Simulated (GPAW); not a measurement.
### Cutoff, mesh and smearing for a 3-layer slab of Al(111)

The cell holds 3 atoms: 3 Al. Cell: a = 2.864 Å, b = 2.864 Å, c = 18.677 Å, α = 90.0°, β = 90.0°, γ = 60.0°. Vacuum lies along c.

```xyz
3
Lattice="2.8638 0.0000 0.0000 1.4319 2.4801 0.0000 0.0000 0.0000 18.6765" Properties=species:S:1:pos:R:3
Al    1.4319    0.8267    7.0000
Al    2.8638    1.6534    9.3383
Al    0.0000    0.0000   11.6765
```

```
method                    : GPAW, PAW setups; slab in vacuum (and 1 further level or step)
program                   : GPAW 26.7.0
settings of one run       : mode pw, cutoff 400 eV, PBE, k mesh (13, 13), fermi-dirac smearing, smearing width 0.1 eV, nbands 140, dipole on, probe 4.8 Å
cost                      : 11 runs, 72 s in all on 1 thread of Arm Neoverse V2, shared host (the runs of this entry)
notes                     : The slab is only 4.7 Å thick between its outer nuclei, so the values belong to this film more than to the surface of the bulk metal. The in-plane lattice was kept as typed, which isn’t the functional’s own and leaves some strain; spin-orbit coupling and temperature are left out.
work function, both faces : 3.90 eV
dipole along the normal   : -1.1e-5 e Å, near the numerical noise
```

With plane waves and PBE the work function is 3.90 eV on the upper face and 3.90 eV on the lower. The other smearing (Fermi-Dirac of 0.3 eV in place of Fermi-Dirac of 0.1) moves the two faces by 0.077 and 0.077 eV on the same mesh; a mesh is converged only for its smearing.

[Logs are printed without paths, hosts, clocks, repeated set-up lines and the standing remarks that a program may print on its own settings, such as how far it seeks lower states.]

[Hosts, paths, dates, database ids (printed as entryN), source tags and the programs' standing remarks are cut or masked in the printed files.]
